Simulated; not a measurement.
# What other settings do to the phonons of (AlAs)3(BeTe)1 [001] superlattice, started as zinc blende

Aim: a phonon run on (AlAs)3(BeTe)1 [001] superlattice, started as zinc blende at the usual settings, then tests of other inputs against it.

Method: DFT LDA, scalar-relativistic, plane waves, PAW.

This is a report of a sequence of runs, with most program output left out.

The structure was built from a prototype and need not be the compound's stable phase.

In doubt: the program warns that the response may not be converged on this k-mesh (step 2), which bears on the force constants and all frequencies.

## (1) Set-up

Symmetry: Pmm2, No. 25, orthorhombic system. Conventional cell: a = 3.955 Å, b = 3.975 Å, c = 11.270 Å, α = 90.00°, β = 90.00°, γ = 90.00°. Al has 2 As at 2.42 Å and 2 Te at 2.61 Å nearest. Al has 4 As at 2.42 to 2.45 Å nearest. Al has 4 As at 2.43 to 2.45 Å nearest. Nearest to As lie 4 Al at 2.42 to 2.45 Å. As has 4 Al at 2.42 to 2.45 Å nearest. Nearest to As lie 2 Be at 2.24 Å and 2 Al at 2.43 Å. Farther neighbours and most contacts between anions are not listed.

Structure file:

```cif
data_structure
_symmetry_space_group_name_H-M 'P 1'
_symmetry_Int_Tables_number 1
_cell_length_a 3.9746
_cell_length_b 3.9553
_cell_length_c 11.2699
_cell_angle_alpha 90.000
_cell_angle_beta 90.000
_cell_angle_gamma 90.000
_cell_volume 177.17
loop_
_atom_site_label
_atom_site_type_symbol
_atom_site_fract_x
_atom_site_fract_y
_atom_site_fract_z
_atom_site_occupancy
Al1 Al 0.00000 0.00000 0.00754 1
Al2 Al 0.50000 0.50000 0.25835 1
Al3 Al 0.00000 0.00000 0.50876 1
As4 As 0.50000 0.00000 0.12939 1
As5 As 0.00000 0.50000 0.38025 1
As6 As 0.50000 0.00000 0.63326 1
Be7 Be 0.50000 0.50000 0.72606 1
Te8 Te 0.00000 0.50000 0.85639 1
```

## (2) Modes at Γ

The cell comes from relaxations at this level that are not shown. The zone centre is the only wavevector solved here; it holds the modes that light can see, as far as symmetry allows. The response to a homogeneous field gives the Born charges and the dielectric tensor, and its change with displacement the Raman tensors.

Input file input.yaml:

```yaml
crystal:
  lattice:
    - [2.8104929414, 2.8104929414, 0.0]
    - [-2.7968329973, 2.7968329973, 0.0]
    - [0.0, 0.0, 11.2698530936]
  atoms:
    - { symbol: Al, position: [0.0, 0.0, 0.0075356457] }
    - { symbol: Al, position: [0.5, 0.5, 0.2583478184] }
    - { symbol: Al, position: [0.0, 0.0, 0.5087560639] }
    - { symbol: As, position: [0.5, 1.0, 0.1293929756] }
    - { symbol: As, position: [0.0, 0.5, 0.3802548632] }
    - { symbol: As, position: [0.5, 1.0, 0.6332637588] }
    - { symbol: Be, position: [0.5, 0.5, 0.726060834] }
    - { symbol: Te, position: [0.0, 0.5, 0.8563880406] }
kpoints:
  mp_grid: { grid: [8, 8, 2] }
hamiltonian:
  xc: lda
scf:
  occupations: { method: fixed }
output:
  eigenvalues: true
phonons:
  method: dfpt
  dielectric: true
  rigid_motions: translations
  raman: true
```

Launch:

```sh
> dft run input.yaml --threads 8 --pin off --max-ram 14336MiB --backend cpu --events-out ev --progress --plain --runs-dir out
```

Elapsed: 3.2 min, on 8 threads of AMD EPYC 9R45, shared host; peak memory 3.3 GiB.

This step gave:

| Property | Result |
| --- | --- |
| gap on the k-mesh | 0.9748 eV |
| volume per atom | 22.15 Å³ |
| sum-rule residual before enforcement | 1.34e-4 eV/Å² |
| miss of the charge sum rule | 0.004086 e |
| estimated error of the dielectric tensor | 0.04892 |
| estimated error of the Born charges | 0.02071 e |
| point group | mm2 |
| highest optical mode at the zone centre (no LO-TO term) | 522.0 cm⁻¹ |
| lowest optical zone-centre mode | 69.84 cm⁻¹ |
| mean high-frequency dielectric constant | 9.450 |
| largest Born charge (third of the trace) | 2.198 e |
| mean static dielectric constant | 11.43 |
| top of the zone-centre spectrum with the field | 526.7 cm⁻¹ |

Without the LO-TO term. Patterns of degenerate modes are one choice out of their space. The modes at Γ (shares of kinetic energy by element, %):

```
mode  frequency (cm⁻¹)  symmetry  Al %  As %  Be %  Te %
   1               0.0  acoustic    18    51     2    29
   2               0.0  acoustic    18    51     2    29
   3               0.0  acoustic    18    51     2    29
   4              69.8        B2    13    38     3    46
   5              71.0        B1    21    29     0    50
   6              80.6        B1    23    75     2     0
   7              82.5        B2    25    66     0     9
   8              95.4        B2    24    65     0    11
   9              98.8        B1     8    81     7     4
  10             126.9        A1    12    38     0    50
  11             147.2        A1    10    82     2     6
  12             200.7        A1     2    88     0    10
  13             284.3        B1    82     1     0    17
  14             319.9        B1    73    27     0     0
  15             334.0        B1    74    26     0     0
  16             339.8        B2    71    25     3     0
  17             352.3        B2    71    27     1     0
  18             362.9        A1    74    22     3     1
  19             363.4        B2    62    23    15     1
  20             389.8        A1    92     7     0     0
  21             390.8        B2    15     6    75     4
  22             392.9        A1    87    10     0     3
  23             471.5        A1     5     3    92     0
  24             522.0        B1     0    10    90     0
```

Displacements in mode 4 (69.8 cm⁻¹), the largest set to 1:
```
Al1 -0.84 -0.84  0.00
Al2 -0.73 -0.73  0.00
Al3  0.19  0.19  0.00
As4 -0.89 -0.89  0.00
As5 -0.66 -0.66  0.00
As6  0.28  0.28  0.00
Be7  1.00  1.00  0.00
Te8  0.97  0.97  0.00
```

Displacements in mode 23 (471.5 cm⁻¹), the largest set to 1:
```
Al1  0.00  0.00 -0.09
Al2  0.00  0.00 -0.02
Al3  0.00  0.00 -0.10
As4  0.00  0.00  0.02
As5  0.00  0.00  0.02
As6  0.00  0.00 -0.05
Be7  0.00  0.00  1.00
Te8  0.00  0.00 -0.02
```

Before it was imposed, the acoustic sum rule was missed by 1.3e-4 eV/Å² and the charge sum rule by 0.0041 e. Small misses are needed for a sound result but don't prove that mesh and cutoff are converged. The lowest optical mode is real, 69.8 cm⁻¹.

The log warns of the k mesh: “the force constants stand on the 8×8×2 k-mesh, whose period is 9.13 times the interband length at k = (0.0000, 0.0000, 0.0000), direct gap 1.230 eV, under 14: take them and everything formed from them as unconverged”.

## (3) Test: looser force threshold

The change under test: looser force threshold. Small displacements give small forces, which a loose threshold can swamp. Against the base run the input also has finite displacements, to which this key belongs, in place of linear response, in the unit cell, no field response, no Raman tensors and a cap on SCF iterations.

input.yaml: that of step 2 with these lines changed.

```diff
@@ -20,2 +20,3 @@
   occupations: { method: fixed }
+  max_iter: 50
 output:
@@ -23,5 +24,5 @@
 phonons:
-  method: dfpt
-  dielectric: true
-  rigid_motions: translations
-  raman: true
+  method: fd
+  supercell: [1, 1, 1]
+  dr2_threshold: 0.0001
+  amplitude: 0.002
```

Wall time 15 s (8 threads); peak memory 1 GiB.

The run finished. A setting was moved off its sound value on purpose, so it serves as a test and not as the result.

The fault put into the input: a force threshold too loose for the displacement.

## (4) Test: a typed displacement of 0.08 Å

The change under test: a typed displacement of 0.08 Å. A short step drowns in force noise and a long one picks up anharmonic terms. Against the base run the input also has finite displacements, to which this key belongs, in place of linear response, in the unit cell, no field response and no Raman tensors.

input.yaml: that of step 3 with these lines changed.

```diff
@@ -20,3 +20,2 @@
   occupations: { method: fixed }
-  max_iter: 50
 output:
@@ -26,3 +25,2 @@
   supercell: [1, 1, 1]
-  dr2_threshold: 0.0001
-  amplitude: 0.002
+  amplitude: 0.08
```

Run time: 88 s. Hardware: 8 threads; peak memory 1 GiB.

This step gave:

```
sum-rule residual before enforcement                    : 7.95e-4 eV/Å²
highest optical mode at the zone centre (no LO-TO term) : 522.1 cm⁻¹
lowest optical zone-centre mode                         : 69.79 cm⁻¹
```

Without the LO-TO term. Patterns of degenerate modes are one choice out of their space. The modes at Γ (shares of kinetic energy by element, %):

```
mode  frequency (cm⁻¹)  symmetry  Al %  As %  Be %  Te %
   1               0.0  acoustic    18    51     2    29
   2               0.0  acoustic    18    51     2    29
   3               0.0  acoustic    18    51     2    29
   4              69.8        B2    13    38     3    46
   5              71.0        B1    21    29     0    50
   6              80.5        B1    23    75     2     0
   7              82.4        B2    25    66     0     9
   8              95.4        B2    24    65     0    11
   9              98.8        B1     8    81     7     4
  10             127.0        A1    12    38     0    50
  11             147.3        A1    10    82     2     6
  12             200.8        A1     2    88     0    10
  13             284.4        B1    82     1     0    17
  14             320.0        B1    73    27     0     0
  15             334.1        B1    74    26     0     0
  16             339.8        B2    71    25     3     0
  17             352.3        B2    71    27     1     0
  18             362.9        A1    74    22     3     1
  19             363.4        B2    62    23    15     1
  20             389.9        A1    92     7     0     0
  21             390.8        B2    15     6    75     4
  22             393.0        A1    87    10     0     3
  23             471.6        A1     5     3    92     0
  24             522.1        B1     0    10    90     0
```

With finite displacements and a typed displacement of 0.08 Å in place of linear response, the modes at Γ move by up to 0.1 cm⁻¹. The program judged the typed step too long and went on with 0.02 Å, as its log says.

## (5) Summary of results

```
highest optical mode at the zone centre (no LO-TO term), base                           : 522 cm⁻¹
lowest optical zone-centre mode, base                                                   : 69.8 cm⁻¹
highest optical mode at the zone centre (no LO-TO term), a typed displacement of 0.08 Å : 522 cm⁻¹
lowest optical zone-centre mode, a typed displacement of 0.08 Å                         : 69.8 cm⁻¹
```

In words: Of the tests that ran, the largest move (7.2 cm⁻¹) comes with looser force threshold. With finite displacements and looser force threshold in place of linear response, the modes at Γ move by up to 7.2 cm⁻¹, and the result is not to be trusted. With finite displacements and a typed displacement of 0.08 Å in place of linear response, the modes at Γ move by up to 0.1 cm⁻¹. The program judged the typed step too long and went on with 0.02 Å, as its log says. With the field response the log warns that the k mesh is coarse for the force constants too, so the frequencies may not be converged. Spin-orbit coupling is left out, which can matter for the heavy elements here. The starting cell was built on a prototype and not taken from a measurement, so the phase need not exist. These are harmonic frequencies at zero temperature: anharmonic shifts, linewidths and thermal expansion are left out.

[Logs are printed without paths, hosts, clocks, repeated set-up lines and the standing remarks that a program may print on its own settings, such as how far it seeks lower states.]

[Hosts, paths, dates, database ids (printed as entryN), source tags and the programs' standing remarks are cut or masked in the printed files.]
